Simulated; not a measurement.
# The stack of 2H-WS2 under Nb2CCl2 MXene, upper layer turned by 180° under a gate

How does the stack of 2H-WS2 under Nb2CCl2 MXene, upper layer turned by 180° take up charge from its gate?

Program: an electronic-structure code. Level of theory: plane-wave DFT, PBE-D3(BJ), built-in PAW, in the first sound run; inputs show where later runs differ. Results are calculated unless marked as measured.

Most raw output is cut from this account.

### Step 1. Set-up

The cell holds 8 atoms: 2 S, 1 W, 2 Cl, 2 Nb and 1 C. Cell: a = 3.165 Å, b = 3.165 Å, c = 55.830 Å, α = 90.0°, β = 90.0°, γ = 120.0°. Regions: layer 1: 2H-WS2, 3 atoms (2 S and 1 W); layer 2: Nb2CCl2 MXene, 5 atoms (2 Cl, 2 Nb and 1 C). Vacuum lies along c.

### Step 2. Relaxing the slab

The starting cell is a guess, so the in-plane lattice and the atoms are relaxed first, with the slab cut off from its images along the normal.

File input.yaml:

```yaml
crystal:
  lattice:
    - [3.165288, 0.0, 0.0]
    - [-1.582644, 2.7412198183, 0.0]
    - [0.0, 0.0, 55.8302527963]
  atoms:
    - { symbol: S, position: [0.3333333333, 0.6666666667, 0.3886781613] }
    - { symbol: W, position: [0.0, 0.0, 0.4198048359] }
    - { symbol: S, position: [0.3333333333, 0.6666666667, 0.4509315106] }
    - { symbol: Cl, position: [0.0, 0.0, 0.5055613904] }
    - { symbol: Nb, position: [0.6666666667, 0.3333333333, 0.5361753111] }
    - { symbol: C, position: [0.3333333333, 0.6666666667, 0.5584416146] }
    - { symbol: Nb, position: [0.0, 0.0, 0.580707918] }
    - { symbol: Cl, position: [0.6666666667, 0.3333333333, 0.6113218387] }
  periodic: [true, true, false]
kpoints:
  mp_grid: { grid: [12, 12, 1] }
hamiltonian:
  xc: pbe
  dispersion: d3bj
scf:
  occupations: { method: fermi_dirac, width: 0.05 }
  convergence: { dr2_threshold: 1.0e-09 }
relax:
  f_tol: 0.004
  max_steps: 90
  cell: {}
output:
  write_potential: true
  write_density: true
  volumetric_format: npy
```

Run with:

```sh
> dft run input.yaml --threads 4 --pin off --max-ram 12288MiB --backend cpu --events-out ev --progress --plain --runs-dir out
```

It took 2.5 min on 4 threads of Arm Neoverse V1, shared host; peak memory 1.1 GiB; 9.7 min of CPU time.

The steps of the relaxation:

```csv
step,energy less that of the first step (eV),largest force component (eV/Å),volume (Å³)
1,0.0000,3.7149,484.43
2,-1.0113,0.7913,492.01
3,-1.0877,0.1941,508.65
4,-1.0901,0.0208,506.74
5,-1.0903,0.0111,506.54
6,-1.0904,0.0095,506.43
7,-1.0904,0.0024,506.39
8*,-1.0930,0.0027,506.39
```

Relaxation steps marked * repeat the geometry before them on a plane-wave basis chosen anew for their cell, so energy and pressure can jump there.

Forces are held to the 6 operations that the run works with; a distortion that breaks them can't arise in this run.

```csv
cell as run,before,after,change
a (Å),3.165,3.236,+2.2 %
b (Å),3.165,3.236,+2.2 %
```

The atoms that moved most (Å, along periodic axes as changes of fractional coordinates times the final cell, across vacuum about the mean position):

```csv
atom,dx,dy,dz,length
S1,0.000,0.000,0.353,0.353
Nb7,0.000,0.000,-0.243,0.243
W2,0.000,0.000,0.164,0.164
Cl8,0.000,0.000,-0.131,0.131
C6,0.000,0.000,-0.099,0.099
Cl4,0.000,0.000,-0.058,0.058
Nb5,0.000,0.000,0.042,0.042
S3,0.000,0.000,-0.027,0.027
```

This step gave:

```
energy at zero smearing : -23713.7369 eV
```

The lattice constant a goes from 3.165 to 3.236 Å.

### Step 3. Gated layer, added electrons 0, start network

The slab is cut off from its images along the normal. A charged sheet stands for each gate, the layer takes the opposite charge, and a barrier ahead of the sheet keeps electrons from leaking to it. The uncharged case sets the zero; a dense mesh is needed because few carriers fill a small part of the zone.

The cell differs from the one that the last finished run ended in (c 55.830 → 54.346 Å).

File input.yaml:

```yaml
crystal:
  lattice:
    - [3.2362421961, 0.0, 0.0]
    - [-1.6181210981, 2.8026679547, 0.0]
    - [0.0, 0.0, 54.3464854762]
  atoms:
    - { symbol: S, position: [0.3333333333, 0.6666666667, 0.3900896224] }
    - { symbol: W, position: [0.0, 0.0, 0.4185955323] }
    - { symbol: S, position: [0.3333333333, 0.6666666667, 0.4470509767] }
    - { symbol: Cl, position: [0.0, 0.0, 0.5026064449] }
    - { symbol: Nb, position: [0.6666666667, 0.3333333333, 0.5358911694] }
    - { symbol: C, position: [0.3333333333, 0.6666666667, 0.5561875802] }
    - { symbol: Nb, position: [0.0, 0.0, 0.576408954] }
    - { symbol: Cl, position: [0.6666666667, 0.3333333333, 0.6099103776] }
  periodic: [true, true, false]
  symmetry: { detect: true }
kpoints:
  mp_grid: { grid: [42, 42, 1] }
  band_path:
    path: [[0, 0, 0], [0.5, 0, 0], [0.33333333, 0.33333333, 0], [0, 0, 0]]
    npoints: 16
hamiltonian:
  xc: pbe
  dispersion: d3bj
scf:
  occupations: { method: fermi_dirac, width: 0.05 }
  convergence: { dr2_threshold: 1.0e-10 }
output:
  forces: true
  eigenvalues: true
  dos: { projected: true, e_range: [-3, 3], de: 0.01 }
  write_potential: true
  write_density: true
  volumetric_format: npy
  elf: true
external_charges:
  - { charge: 0, barrier: 10, axis: 3, height: 36.646, sigma: 0.25 }
```

Elapsed: 4.2 min, on 4 threads; peak memory 2.6 GiB.

This step gave:

| Item | Value |
| --- | --- |
| energy at zero smearing | -23713.7255 eV |
| potential beyond the upper barrier and gate, less the barrier, from the Fermi level | 4.072 eV |

Running mean over a fixed 2.8 Å (it still follows the layers) of the planar mean; beyond a gate it holds the 10 eV model barrier. The electron's electrostatic potential energy less the Fermi level by z:

```csv
z (Å),electron's electrostatic potential energy less the Fermi level (eV)
4,4.28
6,4.28
8,4.28
10,4.28
12,4.28
14,4.28
16,4.28
18,4.27
20,0.116
22,-11.5
24,-8.80
26,-1.11
28,-10.0
30,-15.1
32,-11.6
34,-1.41
36,6.69
38,13.7
40,14.1
42,14.1
44,14.1
46,14.1
48,14.1
50,14.1
```

The density of states has structure finer than the step of the table below, so its rows give means over 0.1 eV, whole bins alone (the curve runs from -3 to 1.12 eV). Peaks (eV: height): -2.76: 4.75, -2.37: 6.96, -1.38: 3.59, 0.64: 8.01, 0.89: 12.2.

The density of states by energy, zero at the Fermi level; means over each step:

```csv
energy (eV),density of states (states/eV a cell)
-2.9,2.61
-2.8,3.37
-2.7,2.58
-2.6,1.88
-2.5,2.89
-2.4,4.83
-2.3,4.37
-2.2,3.94
-2.1,3.13
-2.0,2.57
-1.9,2.10
-1.8,1.85
-1.7,1.72
-1.6,1.38
-1.5,1.20
-1.4,1.98
-1.3,2.42
-1.2,1.54
-1.1,1.32
-1.0,1.19
-0.9,1.06
-0.8,0.996
-0.7,1.63
-0.6,1.67
-0.5,1.51
-0.4,1.40
-0.3,1.31
-0.2,1.26
-0.1,1.22
0.0,1.17
0.1,1.33
0.2,1.42
0.3,1.45
0.4,1.69
0.5,3.29
0.6,5.55
0.7,4.17
0.8,5.89
0.9,9.21
1.0,8.06
```

Projected DOS per atom over height of the atomic layer and energy from the Fermi level. Layers: S W S Cl Nb C Nb Cl from below.

Values in states/eV, 22 rows by 8 columns, each cell a mean:
```
0.99 3.49 0.66 0.22 1.51 0.11 1.49 0.21
0.65 2.48 0.55 0.28 1.69 0.10 1.66 0.28
0.28 1.24 0.31 0.18 1.06 0.09 1.18 0.21
0.08 0.54 0.11 0.16 0.91 0.08 0.90 0.16
0.02 0.28 0.02 0.07 0.48 0.05 0.46 0.07
0.01 0.16 0.01 0.07 0.47 0.05 0.46 0.07
0.00 0.01 0.00 0.07 0.48 0.05 0.49 0.08
0.00 0.01 0.00 0.08 0.52 0.05 0.53 0.08
0.00 0.01 0.00 0.09 0.59 0.05 0.60 0.09
0.00 0.01 0.00 0.09 0.68 0.05 0.67 0.09
0.00 0.00 0.00 0.07 0.42 0.04 0.43 0.07
0.00 0.00 0.00 0.08 0.50 0.03 0.50 0.08
0.01 0.04 0.01 0.10 0.67 0.04 0.67 0.11
0.07 0.30 0.09 0.07 0.66 0.03 0.65 0.07
0.09 0.51 0.10 0.03 0.28 0.03 0.28 0.03
0.12 0.72 0.13 0.06 0.34 0.05 0.34 0.06
0.18 1.03 0.19 0.08 0.37 0.07 0.37 0.08
0.30 1.45 0.30 0.13 0.54 0.12 0.54 0.13
0.48 2.31 0.45 0.11 0.47 0.10 0.46 0.11
0.22 1.05 0.19 0.10 0.39 0.09 0.39 0.10
0.84 0.10 0.80 0.11 0.36 0.09 0.36 0.09
0.86 0.10 0.84 0.10 0.33 0.08 0.32 0.09
```
Columns: height of the atomic layer (Å) from 21.2 to 33.1 (not evenly spaced); rows upwards: energy from the Fermi level (eV) from -2.98 to 1.12.

The electronic bands at the labelled points (eV, zero at the Fermi level):

```csv
point,band 32,band 33,band 34,band 35,band 36,band 37,band 38,band 39
Γ,-3.13,-1.63,-1.63,-1.28,-0.74,0.89,0.89,1.26
halfway,-3.03,-2.78,-2.26,-0.41,-0.29,0.59,0.96,1.02
M,-3.46,-2.93,-2.38,1.12,1.29,1.34,1.57,1.82
halfway,-3.51,-2.45,-1.97,0.22,0.78,0.85,1.42,1.84
K,-3.74,-1.53,-0.91,-0.47,-0.47,0.07,1.44,1.83
halfway,-2.82,-2.34,-2.17,-1.38,0.42,0.66,1.02,1.12
Γ,-3.13,-1.63,-1.63,-1.28,-0.74,0.89,0.89,1.26
```

ELF in the ca plane at fractional y = 1.000, with atoms of W and Cl and Nb within 0.2 Å of it. It is the smooth field of the valence electrons, not physical close to the nuclei.

Ten even steps from '0' (0.00) to '9' (0.88), each cell a mean:
```
00000000000000000001225746632100059976884223
00000000000000000124543566335431027999962123
00000000000000012567874222467774003677521222
00000000000000024788886433578886100011112432
00000000000000014688886323578886101233212322
00000000000000001356763343356652015899741123
00000000000000000012333677433310049998973123
00000000000000000001226615732100069964884223
```
Columns run along c (16.0 Å, from fractional 0.26 to 0.55 of the cell), rows up along a (3.2 Å). Atoms in or near the plane, at fractional coordinates: W at (0.42, 0.00), Cl at (0.50, 0.00).

Electrostatic potential energy in the ca plane at fractional y = 1.000, with atoms of W and Cl and Nb within 0.2 Å of it. With pseudopotentials it is smooth inside the atoms' cores, unlike the true potential.

Values in eV, 5 rows by 16 columns, each cell a mean:
```
-32 -57 -11  -1  -3 -39 -26  -6  -8 -54 -40  -4  -1   0   0   7
-11 -17  -8  -4  -1  -7  -8 -13  -8 -15 -12  -6  -2   0   0   7
 -7  -6 -10  -5  -1  -2  -6 -19 -11  -6  -6  -8  -3   0   0   7
-16 -28  -8  -3  -1 -14 -11 -10  -8 -25 -19  -5  -2   0   0   7
-37 -64 -13  -1  -3 -47 -32  -5  -9 -60 -46  -4  -1   0   0   7
```
Columns run along c (16.0 Å, from fractional 0.40 to 0.69 of the cell; values clipped at the 3rd and 97th percentile), rows up along a (3.2 Å). Atoms in or near the plane, at fractional coordinates: W at (0.42, 0.00), Cl at (0.50, 0.00), Nb at (0.58, 0.00).

Valence density in the ca plane at fractional y = 1.000, with atoms of W and Cl and Nb within 0.2 Å of it. It is the smooth field of the valence electrons, not physical close to the nuclei.

Ten even steps from '0' (0.0 e/Å³) to '9' (5.0 e/Å³), each cell a mean:
```
00001499830000000132231000001699610000000000
00000145310000000012210000001244200000000000
00000000000000000000000000000000000000000000
00010000000100000000000011111000000110000000
00010000000100000000000011110000000100000000
00000112100000000001110000000111000000000000
00000378520000000123321000001477400000000000
00001598940000000131131000002799710000000000
```
Columns run along c (16.0 Å, from fractional 0.37 to 0.67 of the cell), rows up along a (3.2 Å). Atoms in or near the plane, at fractional coordinates: W at (0.42, 0.00), Cl at (0.50, 0.00), Nb at (0.58, 0.00).

There is no gap.

### Step 4. Gated layer, added electrons 1×10¹³ per cm², start atoms

Edit input.yaml of step 3 so:

```diff
@@ -16,7 +16,5 @@
   symmetry: { detect: true }
+total_charge: -0.00907
 kpoints:
   mp_grid: { grid: [42, 42, 1] }
-  band_path:
-    path: [[0, 0, 0], [0.5, 0, 0], [0.33333333, 0.33333333, 0], [0, 0, 0]]
-    npoints: 16
 hamiltonian:
@@ -30,3 +28,2 @@
   eigenvalues: true
-  dos: { projected: true, e_range: [-3, 3], de: 0.01 }
   write_potential: true
@@ -34,4 +31,4 @@
   volumetric_format: npy
-  elf: true
 external_charges:
   - { charge: 0, barrier: 10, axis: 3, height: 36.646, sigma: 0.25 }
+  - { charge: 0.00907, axis: 3, height: 38.146, sigma: 0.5 }
```

It took 4.2 min on 4 threads; peak memory 2.6 GiB; 17 min of CPU time.

Numbers from this step:

```yaml
energy_at_zero_smearing: -23713.7591 eV
potential_beyond_the_upper_barrier_and_gate_less_the_barrier_from_the_fermi_level: 3.301 eV
```

Against the uncharged case this takes +0.77 V.

### Step 5. Gated layer, added electrons -1×10¹³ per cm², start atoms

Edit input.yaml of step 4 so:

```diff
@@ -16,3 +16,3 @@
   symmetry: { detect: true }
-total_charge: -0.00907
+total_charge: 0.00907
 kpoints:
@@ -33,2 +33,2 @@
   - { charge: 0, barrier: 10, axis: 3, height: 36.646, sigma: 0.25 }
-  - { charge: 0.00907, axis: 3, height: 38.146, sigma: 0.5 }
+  - { charge: -0.00907, axis: 3, height: 38.146, sigma: 0.5 }
```

Elapsed: 4.2 min, on 4 threads; peak memory 2.6 GiB; 17 min of CPU time.

Against the uncharged case this takes -0.77 V.

### Step 6. Gated layer, added electrons 3×10¹³ per cm², start atoms

Edit input.yaml of step 5 so:

```diff
@@ -16,3 +16,3 @@
   symmetry: { detect: true }
-total_charge: 0.00907
+total_charge: -0.02721
 kpoints:
@@ -33,2 +33,2 @@
   - { charge: 0, barrier: 10, axis: 3, height: 36.646, sigma: 0.25 }
-  - { charge: -0.00907, axis: 3, height: 38.146, sigma: 0.5 }
+  - { charge: 0.02721, axis: 3, height: 38.146, sigma: 0.5 }
```

Wall time 4 min (4 threads); peak memory 2.6 GiB.

Against the uncharged case this takes +2.30 V.

### Step 7. Gated layer, added electrons -3×10¹³ per cm², start atoms

Edit input.yaml of step 6 so:

```diff
@@ -16,3 +16,3 @@
   symmetry: { detect: true }
-total_charge: -0.02721
+total_charge: 0.02721
 kpoints:
@@ -33,2 +33,2 @@
   - { charge: 0, barrier: 10, axis: 3, height: 36.646, sigma: 0.25 }
-  - { charge: 0.02721, axis: 3, height: 38.146, sigma: 0.5 }
+  - { charge: -0.02721, axis: 3, height: 38.146, sigma: 0.5 }
```

It took 4.1 min on 4 threads; peak memory 2.6 GiB.

Against the uncharged case this takes -2.33 V.

### Step 8. Gated layer, added electrons 10×10¹³ per cm²

Edit input.yaml of step 7 so:

```diff
@@ -16,5 +16,8 @@
   symmetry: { detect: true }
-total_charge: 0.02721
+total_charge: -0.090701
 kpoints:
   mp_grid: { grid: [42, 42, 1] }
+  band_path:
+    path: [[0, 0, 0], [0.5, 0, 0], [0.33333333, 0.33333333, 0], [0, 0, 0]]
+    npoints: 16
 hamiltonian:
@@ -28,2 +31,3 @@
   eigenvalues: true
+  dos: { projected: true, e_range: [-3, 3], de: 0.01 }
   write_potential: true
@@ -31,4 +35,5 @@
   volumetric_format: npy
+  elf: true
 external_charges:
   - { charge: 0, barrier: 10, axis: 3, height: 36.646, sigma: 0.25 }
-  - { charge: -0.02721, axis: 3, height: 38.146, sigma: 0.5 }
+  - { charge: 0.090701, axis: 3, height: 38.146, sigma: 0.5 }
```

Run time: 4.5 min. Hardware: 4 threads; peak memory 2.6 GiB; 18 min of CPU time.

Running mean over a fixed 2.8 Å (it still follows the layers) of the planar mean; beyond a gate it holds the 10 eV model barrier. Electron's electrostatic potential energy less the Fermi level against z:

z (Å), electron's electrostatic potential energy less the Fermi level (eV) and a bar from the least value:
```
        4        4.3 ##########################
        6        4.3 ##########################
        8        4.3 ##########################
       10        4.3 ##########################
       12        4.3 ##########################
       14        4.3 ##########################
       16        4.3 ##########################
       18        4.2 ##########################
       20        0.1 #####################
       22      -11.5 #####
       24       -8.8 ########
       26       -1.2 ###################
       28      -10.1 #######
       30      -15.1 
       32      -11.7 #####
       34       -2.3 #################
       36        3.1 #########################
       38        7.0 ##############################
       40        6.6 #############################
       42        6.6 #############################
       44        6.6 #############################
       46        6.6 #############################
       48        6.6 #############################
       50        6.6 #############################
```

Against the uncharged case this takes +7.48 V.

### Step 9. Gated layer, added electrons -10×10¹³ per cm²

Edit input.yaml of step 8 so:

```diff
@@ -16,3 +16,3 @@
   symmetry: { detect: true }
-total_charge: -0.090701
+total_charge: 0.090701
 kpoints:
@@ -38,2 +38,2 @@
   - { charge: 0, barrier: 10, axis: 3, height: 36.646, sigma: 0.25 }
-  - { charge: 0.090701, axis: 3, height: 38.146, sigma: 0.5 }
+  - { charge: -0.090701, axis: 3, height: 38.146, sigma: 0.5 }
```

Run time: 5 min. Hardware: 4 threads; peak memory 2.6 GiB.

[end of part 1 of 2]

[Logs are printed without paths, hosts, clocks, repeated set-up lines and the standing remarks that a program may print on its own settings, such as how far it seeks lower states.]

[Hosts, paths, dates, database ids (printed as entryN), source tags and the programs' standing remarks are cut or masked in the printed files.]

[Maps of the electrostatic potential energy from the program leave out the sawtooth potential of an applied field or a dipole correction, so their vacuum need not be flat; planar profiles and work functions include it.]
